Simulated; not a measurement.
# Deformation potentials of Cs2LiScF6 (Fm-3m) by GW, part 2 of 4

Wanted: gap changes of Cs2LiScF6 (Fm-3m) under several strains (per length; ions relaxed at each).

A semilocal functional, HSE06 and G0W0, plane waves, PAW. Known limits of the many-body steps: not at the basis limit; no spin-orbit coupling.

So far. Step 4 (Unstrained: G0W0): The gap on the mesh goes from 6.73 eV to 11.20 eV, a correction of +4.47 eV. Between the two edge states, bare exchange in place of the xc potential would open the gap by 15.81 eV, and correlation takes back 11.34 eV. Step 5 (Unstrained: HSE06): The gap stands +2.37 eV against PBE.

**6. Hydrostatic +2.0 %: relaxing the ions**

This step: DFT, PBE, plane waves, PAW; PAW set soft_1.

The cell differs from the one that the last finished run ended in (a 6.217 → 6.341 Å, b 6.217 → 6.341 Å, c 6.217 → 6.341 Å).

Contents of input.yaml:

```yaml
crystal:
  lattice:
    - [0.0, 4.4836520846, 4.4836520846]
    - [4.4836520846, 0.0, 4.4836520846]
    - [4.4836520846, 4.4836520846, 0.0]
  atoms:
    - { symbol: Cs, position: [0.75, 0.75, 0.75] }
    - { symbol: Cs, position: [0.25, 0.25, 0.25] }
    - { symbol: Li, position: [0.5, 0.5, 0.5] }
    - { symbol: Sc, position: [0.0, 0.0, 0.0] }
    - { symbol: F, position: [0.7657334355, 0.2342665645, 0.2342665645] }
    - { symbol: F, position: [0.2342665645, 0.2342665645, 0.7657334355] }
    - { symbol: F, position: [0.2342665645, 0.7657334355, 0.7657334355] }
    - { symbol: F, position: [0.2342665645, 0.7657334355, 0.2342665645] }
    - { symbol: F, position: [0.7657334355, 0.2342665645, 0.7657334355] }
    - { symbol: F, position: [0.7657334355, 0.7657334355, 0.2342665645] }
kpoints:
  mp_grid: { grid: [4, 4, 4] }
hamiltonian:
  xc: pbe
  pseudopotentials: { kind: paw, paw: { folder: soft_1 } }
scf:
  occupations: { method: fermi_dirac, width: 0.02 }
relax:
  f_tol: 0.01
```

Command:

```sh
dft run input.yaml --threads 2 --pin off --max-ram 92160MiB --backend cuda --events-out ev --progress --plain --runs-dir out --devices 1 --max-vram 13GiB
```

Numbers of over 12 decimals in the logs are rounded to 6 here.

Log:

```text
GPUs: using 1 of 1 available (devices: 1).
[...]
GPU FFT provider: cuFFT
GPU libraries: cuBLAS 13.8.2, cuFFT 12.4.0, cuSOLVER 12.3.4
Crystal: 10 atoms, lattice volume = 180.271 Å³
Basis set: ecut = 420 eV, 3527 PW (Γ), exchange–correlation on 90×90×90 points (8 copies of the dense FFT grid, shifted against one another)
Bands: 47, of which v1, the nominal top of the filled ones, is band 37 counted from 1 (36 counted from 0)
[...]
- { symbol: Cs, position: [0.25, 0.25, 0.25] }
    - { symbol: Li, position: [0.5, 0.5, 0.5] }
    - { symbol: Sc, position: [0, 0, 0] }
    - { symbol: F, position: [0.769517, 0.230483, 0.230483] }
    - { symbol: F, position: [0.230483, 0.230483, 0.769517] }
    - { symbol: F, position: [0.230483, 0.769517, 0.769517] }
    - { symbol: F, position: [0.230483, 0.769517, 0.230483] }
    - { symbol: F, position: [0.769517, 0.230483, 0.769517] }
    - { symbol: F, position: [0.769517, 0.769517, 0.230483] }
[key lines of the parts left out:]
SCF converged after 2 iterations
Free energy (F): -18548.671540 eV
Fermi energy:    5.074977 eV
```

Run time: 13 s. Hardware: 1 × NVIDIA H100 80GB HBM3 (shared by 6 runs) with 2 threads of AMD EPYC 7R13 (Zen 3), shared host; peak memory 0.97 GiB; 9.7 s of CPU time.

Relaxation path:

| step | energy less that of the first step (eV) | largest force component (eV/Å) |
| --- | --- | --- |
| 1 | 0.0000 | 0.4042 |
| 2 | -0.0398 | 0.0940 |
| 3 | -0.0419 | 0.0028 |
| 4 | -0.0419 | 0.0028 |

Forces are held to the 48 operations that the run works with; a distortion that breaks them can't arise in this run.

The atoms that moved most (Å):

| atom | dx | dy | dz | length |
| --- | --- | --- | --- | --- |
| F6 | 0.000 | 0.000 | -0.034 | 0.034 |
| F8 | 0.000 | -0.034 | 0.000 | 0.034 |
| F5 | -0.034 | 0.000 | 0.000 | 0.034 |
| F7 | 0.034 | 0.000 | 0.000 | 0.034 |
| F10 | 0.000 | 0.000 | 0.034 | 0.034 |
| F9 | 0.000 | 0.034 | 0.000 | 0.034 |

**7. Hydrostatic +2.0 %: PBE**

Contents of input.yaml:

```yaml
crystal:
  lattice:
    - [0.0, 4.4836520846, 4.4836520846]
    - [4.4836520846, 0.0, 4.4836520846]
    - [4.4836520846, 4.4836520846, 0.0]
  atoms:
    - { symbol: Cs, position: [0.75, 0.75, 0.75] }
    - { symbol: Cs, position: [0.25, 0.25, 0.25] }
    - { symbol: Li, position: [0.5, 0.5, 0.5] }
    - { symbol: Sc, position: [0.0, 0.0, 0.0] }
    - { symbol: F, position: [0.7695173025, 0.2304826975, 0.2304826975] }
    - { symbol: F, position: [0.2304826975, 0.2304826975, 0.7695173025] }
    - { symbol: F, position: [0.2304826975, 0.7695173025, 0.7695173025] }
    - { symbol: F, position: [0.2304826975, 0.7695173025, 0.2304826975] }
    - { symbol: F, position: [0.7695173025, 0.2304826975, 0.7695173025] }
    - { symbol: F, position: [0.7695173025, 0.7695173025, 0.2304826975] }
kpoints:
  mp_grid: { grid: [4, 4, 4] }
  band_path:
    path:
      - [0.0, 0.0, 0.0]
      - [0.5, 0.0, 0.5]
      - [0.625, 0.25, 0.625]
      - [0.375, 0.375, 0.75]
      - [0.5, 0.5, 0.5]
      - [0.5, 0.25, 0.75]
      - [0.1125, 0.1125, 0.225]
      - [0.075, 0.075, 0.15]
    npoints: 1
hamiltonian:
  xc: pbe
  pseudopotentials: { kind: paw, paw: { folder: soft_1 } }
scf:
  occupations: { method: fermi_dirac, width: 0.02 }
  n_extra_bands: 7
output:
  eigenvalues: true
  forces: true
  stress: true
```

Log:

```text
[...]
GPUs: using 1 of 1 available (devices: 1).
[...]
GPU FFT provider: cuFFT
GPU libraries: cuBLAS 13.8.2, cuFFT 12.4.0, cuSOLVER 12.3.4
Crystal: 10 atoms, lattice volume = 180.271 Å³
Basis set: ecut = 420 eV, 3527 PW (Γ), exchange–correlation on 90×90×90 points (8 copies of the dense FFT grid, shifted against one another)
[...]
k-point 0: bands = [... 33 lower, 1.6409, 1.7240, 1.7240, 1.7240, 8.4265, 8.4265, 8.4265, 8.9095, ... 3 higher]
  k-point 1: bands = [... 33 lower, 1.5850, 1.6782, 1.6940, 1.6940, 8.4507, 8.4507, 8.4534, 9.5371, ... 3 higher]
  k-point 2: bands = [... 33 lower, 1.5815, 1.6164, 1.6325, 1.6325, 8.4702, 8.4702, 8.4890, 10.1778, ... 3 higher]
  k-point 7: bands = [... 33 lower, 1.4663, 1.4931, 1.6456, 1.6456, 8.4982, 8.4982, 8.5386, 9.7824, ... 3 higher]
[key lines of the parts left out:]
SCF converged after 9 iterations
Free energy (F): -18548.671540 eV
Fermi energy:    5.075112 eV
P = ⅓ Tr σ = -1.7193 GPa (-17.193 kbar)
```

It took 7.2 s on 1 × NVIDIA H100 80GB HBM3 (shared by 6 runs) with 2 threads; peak memory 0.96 GiB.

This step gave:

- pressure: -1.719 GPa
- gap: 6.702 eV
- valence top at: Γ
- conduction bottom at: Γ
- least direct gap: 6.702 eV

The gap is direct, at Γ.

**8. Hydrostatic +2.0 %: G0W0**

This step: G0W0 on PBE, plane waves, PAW; PAW set soft_1.

input.yaml, the sections that differ from step 7:

```yaml
kpoints:
  mp_grid: { grid: [4, 4, 4] }
scf:
  occupations: { method: fixed }
gw:
  n_empty_bands: 638
  ecut_chi: 140
  qp_bands: [v3, c3]
  qp_kpoints: band_edges
  screening: { model: contour_deformation }
# crystal, hamiltonian: as in step 7
# output: removed
```

Log:

```text
GPUs: using 1 of 1 available (devices: 1).
[...]
GPU FFT provider: cuFFT
GPU libraries: cuBLAS 13.8.2, cuFFT 12.4.0, cuSOLVER 12.3.4
Crystal: 10 atoms, lattice volume = 180.271 Å³
Basis set: ecut = 420 eV, 3527 PW (Γ)
Bands: 47, of which v1, the nominal top of the filled ones, is band 37 counted from 1 (36 counted from 0)
Symmetry: 48 space group operations
[...]
k-points: 8 of 64
[...]
7    36      1.6457   -30.9946     5.7771   -23.2679  0.7663    -0.3597    -0.3040  root
     7    37      1.6457   -30.9946     5.7771   -23.2679  0.7663    -0.3597    -0.3040  root
     7    38      8.4982   -11.6069    -5.8841   -20.1323  0.7896    11.2413    11.1394  root ?
     7    39      8.4982   -11.6069    -5.8841   -20.1323  0.7896    11.2413    11.1394  root ?
     7    40      8.5386   -11.9105    -5.8585   -20.4232  0.7881    11.2963    11.1928  root ?
[key lines of the parts left out:]
SCF converged after 10 iterations
Free energy (F): -18548.671475 eV
Fermi energy:    1.724007 eV
```

Elapsed: 43 s, on 1 × NVIDIA H100 80GB HBM3 (shared by 6 runs) with 2 threads; peak memory 2 GiB.

This step gave:

```
bands summed                                 : 675
RPA ε∞ on this mesh (eigenvalues)            : 2.232, 2.232, 2.232
plane waves in the screening matrix          : 645
G0W0 gap on the mesh                         : 11.24 eV
k of the valence top                         : 0, 0, 0
k of the conduction bottom                   : 0, 0, 0
starting gap on the mesh                     : 6.702 eV
least direct G0W0 gap on the computed points : 11.24 eV
```

The gap on the mesh goes from 6.70 eV to 11.24 eV, a correction of +4.54 eV. Between the two edge states, bare exchange in place of the xc potential would open the gap by 16.23 eV, and correlation takes back 11.69 eV.

**9. Hydrostatic +2.0 %: HSE06**

This step: DFT, HSE06, plane waves, PAW; PAW set soft_1.

input.yaml, as its differences from that of step 8:

```diff
@@ -18,4 +18,15 @@
   mp_grid: { grid: [4, 4, 4] }
+  band_path:
+    path:
+      - [0.0, 0.0, 0.0]
+      - [0.5, 0.0, 0.5]
+      - [0.625, 0.25, 0.625]
+      - [0.375, 0.375, 0.75]
+      - [0.5, 0.5, 0.5]
+      - [0.5, 0.25, 0.75]
+      - [0.1125, 0.1125, 0.225]
+      - [0.075, 0.075, 0.15]
+    npoints: 1
 hamiltonian:
-  xc: pbe
+  xc: hse06
   pseudopotentials: { kind: paw, paw: { folder: soft_1 } }
@@ -23,7 +34,4 @@
   occupations: { method: fixed }
-gw:
-  n_empty_bands: 638
-  ecut_chi: 140
-  qp_bands: [v3, c3]
-  qp_kpoints: band_edges
-  screening: { model: contour_deformation }
+  n_extra_bands: 7
+output:
+  eigenvalues: true
```

Log:

```text
[...]
GPUs: using 1 of 1 available (devices: 1).
[...]
GPU FFT provider: cuFFT
GPU libraries: cuBLAS 13.8.2, cuFFT 12.4.0, cuSOLVER 12.3.4
Crystal: 10 atoms, lattice volume = 180.271 Å³
Basis set: ecut = 420 eV, 3527 PW (Γ)
Bands: 44, of which v1, the nominal top of the filled ones, is band 37 counted from 1 (36 counted from 0)
Symmetry: 48 space group operations
[...]
k-points: 8 of 64
[...]
E sigma→0 (E₀):  -18557.990101 eV
Fermi energy:    0.116751 eV
[...]
--- Band table (eV; the first three rows and the last of 8) ---
  k-point 0: bands = [... 33 lower, 0.0881, 0.1086, 0.1086, 0.1086, 9.2547, 9.2547, 9.2547, 9.3692, ... 3 higher]
  k-point 1: bands = [... 33 lower, 0.0050, 0.0609, 0.1145, 0.1145, 9.2807, 9.2807, 9.2854, 10.0103, ... 3 higher]
  k-point 2: bands = [... 33 lower, 0.0298, 0.0298, 0.0443, 0.0443, 9.3008, 9.3008, 9.3336, 10.9744, ... 3 higher]
  k-point 7: bands = [... 33 lower, -0.1060, -0.1024, 0.0492, 0.0492, 9.3449, 9.3449, 9.3864, 10.4713, ... 3 higher]
[key lines of the parts left out:]
Free energy (F): -18557.990101 eV
```

The job ended after 56 s (1 × NVIDIA H100 80GB HBM3 (shared by 6 runs) with 2 threads; peak memory 1.4 GiB; 80 s of CPU time).

This step gave:

```yaml
gap: 9.125 eV
valence_top_at: k = (0.113, 0.113, 0.225)
conduction_bottom_at: Γ
least_direct_gap: 9.135 eV
```

The gap stands +2.42 eV against PBE, and the valence top moves to (0.113, 0.113, 0.225).

**10. Hydrostatic +0.5 %: relaxing the ions**

This step: DFT, PBE, plane waves, PAW; PAW set soft_1.

The cell differs from the one that the last finished run ended in (a 6.341 → 6.248 Å, b 6.341 → 6.248 Å, c 6.341 → 6.248 Å).

Contents of input.yaml:

```yaml
crystal:
  lattice:
    - [0.0, 4.4177160245, 4.4177160245]
    - [4.4177160245, 0.0, 4.4177160245]
    - [4.4177160245, 4.4177160245, 0.0]
  atoms:
    - { symbol: Cs, position: [0.75, 0.75, 0.75] }
    - { symbol: Cs, position: [0.25, 0.25, 0.25] }
    - { symbol: Li, position: [0.5, 0.5, 0.5] }
    - { symbol: Sc, position: [0.0, 0.0, 0.0] }
    - { symbol: F, position: [0.7657334355, 0.2342665645, 0.2342665645] }
    - { symbol: F, position: [0.2342665645, 0.2342665645, 0.7657334355] }
    - { symbol: F, position: [0.2342665645, 0.7657334355, 0.7657334355] }
    - { symbol: F, position: [0.2342665645, 0.7657334355, 0.2342665645] }
    - { symbol: F, position: [0.7657334355, 0.2342665645, 0.7657334355] }
    - { symbol: F, position: [0.7657334355, 0.7657334355, 0.2342665645] }
kpoints:
  mp_grid: { grid: [4, 4, 4] }
hamiltonian:
  xc: pbe
  pseudopotentials: { kind: paw, paw: { folder: soft_1 } }
scf:
  occupations: { method: fermi_dirac, width: 0.02 }
relax:
  f_tol: 0.01
output:
  write_density: true
  write_potential: true
  elf: true
  volumetric_format: npy
```

Log:

```text
GPUs: using 1 of 1 available (devices: 1).
[...]
GPU FFT provider: cuFFT
GPU libraries: cuBLAS 13.8.2, cuFFT 12.4.0, cuSOLVER 12.3.4
Crystal: 10 atoms, lattice volume = 172.434 Å³
Basis set: ecut = 420 eV, 3383 PW (Γ), exchange–correlation on 90×90×90 points (8 copies of the dense FFT grid, shifted against one another)
Bands: 47, of which v1, the nominal top of the filled ones, is band 37 counted from 1 (36 counted from 0)
[...]
- { symbol: Cs, position: [0.25, 0.25, 0.25] }
    - { symbol: Li, position: [0.5, 0.5, 0.5] }
    - { symbol: Sc, position: [0, 0, 0] }
    - { symbol: F, position: [0.766673, 0.233327, 0.233327] }
    - { symbol: F, position: [0.233327, 0.233327, 0.766673] }
    - { symbol: F, position: [0.233327, 0.766673, 0.766673] }
    - { symbol: F, position: [0.233327, 0.766673, 0.233327] }
    - { symbol: F, position: [0.766673, 0.233327, 0.766673] }
    - { symbol: F, position: [0.766673, 0.766673, 0.233327] }
[key lines of the parts left out:]
SCF converged after 5 iterations
Free energy (F): -18548.727628 eV
Fermi energy:    5.438887 eV
```

Elapsed: 11 s, on 1 × NVIDIA H100 80GB HBM3 (shared by 6 runs) with 2 threads; peak memory 1 GiB.

The steps of the relaxation:

| step | energy less that of the first step (eV) | largest force component (eV/Å) |
| --- | --- | --- |
| 1 | 0.0000 | 0.1088 |
| 2 | -0.0025 | 0.0279 |
| 3 | -0.0027 | 0.0002 |

The run keeps the 48 symmetry operations that it works with, so distortions that break them were not tested.

The relaxed structure:

```cif
data_structure
_symmetry_space_group_name_H-M 'P 1'
_symmetry_Int_Tables_number 1
_cell_length_a 6.2476
_cell_length_b 6.2476
_cell_length_c 6.2476
_cell_angle_alpha 60.000
_cell_angle_beta 60.000
_cell_angle_gamma 60.000
_cell_volume 172.43
loop_
_atom_site_label
_atom_site_type_symbol
_atom_site_fract_x
_atom_site_fract_y
_atom_site_fract_z
_atom_site_occupancy
Cs1 Cs 0.75000 0.75000 0.75000 1
Cs2 Cs 0.25000 0.25000 0.25000 1
Li3 Li 0.50000 0.50000 0.50000 1
Sc4 Sc 0.00000 0.00000 0.00000 1
F5 F 0.76667 0.23333 0.23333 1
F6 F 0.23333 0.23333 0.76667 1
F7 F 0.23333 0.76667 0.76667 1
F8 F 0.23333 0.76667 0.23333 1
F9 F 0.76667 0.23333 0.76667 1
F10 F 0.76667 0.76667 0.23333 1
```

**11. Hydrostatic +0.5 %: PBE**

Contents of input.yaml:

```yaml
crystal:
  lattice:
    - [0.0, 4.4177160245, 4.4177160245]
    - [4.4177160245, 0.0, 4.4177160245]
    - [4.4177160245, 4.4177160245, 0.0]
  atoms:
    - { symbol: Cs, position: [0.75, 0.75, 0.75] }
    - { symbol: Cs, position: [0.25, 0.25, 0.25] }
    - { symbol: Li, position: [0.5, 0.5, 0.5] }
    - { symbol: Sc, position: [0.0, 0.0, 0.0] }
    - { symbol: F, position: [0.7666734312, 0.2333265688, 0.2333265688] }
    - { symbol: F, position: [0.2333265688, 0.2333265688, 0.7666734312] }
    - { symbol: F, position: [0.2333265688, 0.7666734312, 0.7666734312] }
    - { symbol: F, position: [0.2333265688, 0.7666734312, 0.2333265688] }
    - { symbol: F, position: [0.7666734312, 0.2333265688, 0.7666734312] }
    - { symbol: F, position: [0.7666734312, 0.7666734312, 0.2333265688] }
kpoints:
  mp_grid: { grid: [4, 4, 4] }
  band_path:
    path:
      - [0.0, 0.0, 0.0]
      - [0.5, 0.0, 0.5]
      - [0.625, 0.25, 0.625]
      - [0.375, 0.375, 0.75]
      - [0.5, 0.5, 0.5]
      - [0.5, 0.25, 0.75]
      - [0.1125, 0.1125, 0.225]
      - [0.075, 0.075, 0.15]
    npoints: 1
hamiltonian:
  xc: pbe
  pseudopotentials: { kind: paw, paw: { folder: soft_1 } }
scf:
  occupations: { method: fermi_dirac, width: 0.02 }
  n_extra_bands: 7
output:
  eigenvalues: true
  forces: true
  stress: true
```

Log:

```text
[...]
GPUs: using 1 of 1 available (devices: 1).
[...]
GPU FFT provider: cuFFT
GPU libraries: cuBLAS 13.8.2, cuFFT 12.4.0, cuSOLVER 12.3.4
Crystal: 10 atoms, lattice volume = 172.434 Å³
Basis set: ecut = 420 eV, 3383 PW (Γ), exchange–correlation on 90×90×90 points (8 copies of the dense FFT grid, shifted against one another)
[...]
k-point 0: bands = [... 33 lower, 2.0398, 2.0711, 2.0711, 2.0711, 8.7916, 8.7916, 8.7916, 9.5705, ... 3 higher]
  k-point 1: bands = [... 33 lower, 1.9570, 2.0196, 2.0605, 2.0605, 8.8197, 8.8197, 8.8233, 10.2299, ... 3 higher]
  k-point 2: bands = [... 33 lower, 1.9708, 1.9708, 1.9842, 1.9842, 8.8424, 8.8424, 8.8636, 10.6248, ... 3 higher]
  k-point 7: bands = [... 33 lower, 1.8133, 1.8305, 1.9974, 1.9974, 8.8728, 8.8728, 8.9173, 10.3078, ... 3 higher]
[key lines of the parts left out:]
SCF converged after 9 iterations
Free energy (F): -18548.727628 eV
Fermi energy:    5.438939 eV
P = ⅓ Tr σ = -0.5114 GPa (-5.114 kbar)
```

Run time: 7.3 s. Hardware: 1 × NVIDIA H100 80GB HBM3 (shared by 6 runs) with 2 threads; peak memory 0.95 GiB.

This step gave:

* pressure: -0.5114 GPa
* gap: 6.712 eV
* valence top at: k = (0.113, 0.113, 0.225)
* conduction bottom at: Γ
* least direct gap: 6.720 eV

The gap is indirect, with the least direct gap 0.008 eV higher.

**12. Hydrostatic +0.5 %: G0W0**

This step: G0W0 on PBE, plane waves, PAW; PAW set soft_1.

input.yaml, the sections that differ from step 11:

```yaml
kpoints:
  mp_grid: { grid: [4, 4, 4] }
scf:
  occupations: { method: fixed }
gw:
  n_empty_bands: 638
  ecut_chi: 140
  qp_bands: [v3, c3]
  qp_kpoints: band_edges
  screening: { model: contour_deformation }
# crystal, hamiltonian: as in step 11
# output: removed
```

Log:

```text
GPUs: using 1 of 1 available (devices: 1).
[...]
GPU FFT provider: cuFFT
GPU libraries: cuBLAS 13.8.2, cuFFT 12.4.0, cuSOLVER 12.3.4
Crystal: 10 atoms, lattice volume = 172.434 Å³
Basis set: ecut = 420 eV, 3383 PW (Γ)
Bands: 47, of which v1, the nominal top of the filled ones, is band 37 counted from 1 (36 counted from 0)
Symmetry: 48 space group operations
[...]
k-points: 8 of 64
[...]
1    36      2.0605   -31.0075     5.6235   -23.4698  0.7714     0.0964     0.1464  root
[...]
7    37      1.9974   -30.9672     5.7411   -23.2893  0.7686     0.0076     0.0607  root
     7    38      8.8730   -11.6344    -5.9005   -20.1510  0.7909    11.5860    11.4890  root
     7    39      8.8730   -11.6344    -5.9005   -20.1510  0.7909    11.5860    11.4890  root
     7    40      8.9174   -11.9456    -5.8728   -20.4473  0.7894    11.6448    11.5462  root
[key lines of the parts left out:]
SCF converged after 10 iterations
Free energy (F): -18548.727574 eV
Fermi energy:    2.071123 eV
```

Run time: 30 s. Hardware: 1 × NVIDIA H100 80GB HBM3 (shared by 6 runs) with 2 threads; peak memory 1.9 GiB.

Numbers from this step:

```
bands summed                                 : 675
RPA ε∞ on this mesh (eigenvalues)            : 2.283, 2.283, 2.283
plane waves in the screening matrix          : 645
G0W0 gap on the mesh                         : 11.22 eV
k of the valence top                         : 0, 0, 0
k of the conduction bottom                   : 0, 0, 0
starting gap on the mesh                     : 6.721 eV
least direct G0W0 gap on the computed points : 11.22 eV
```

The gap on the mesh goes from 6.72 eV to 11.22 eV, a correction of +4.50 eV. Between the two edge states, bare exchange in place of the xc potential would open the gap by 16.21 eV, and correlation takes back 11.72 eV.

(Continued in part 3 of 4.)

[Paths, hosts, dates, memory and timing lines, banners, echoed tables and standing remarks are left out of the program output.]

[Logs are printed without paths, hosts, clocks, repeated set-up lines and the standing remarks that a program may print on its own settings, such as how far it seeks lower states.]

[Runs of the session that timed out or met a known fault of the program may be left out.]

[Cells called generated may have been cut or substituted from an entry of the Crystallography Open Database or the Materials Project.]

[Hosts, paths, dates, database ids (printed as entryN), source tags and the programs' standing remarks are cut or masked in the printed files.]
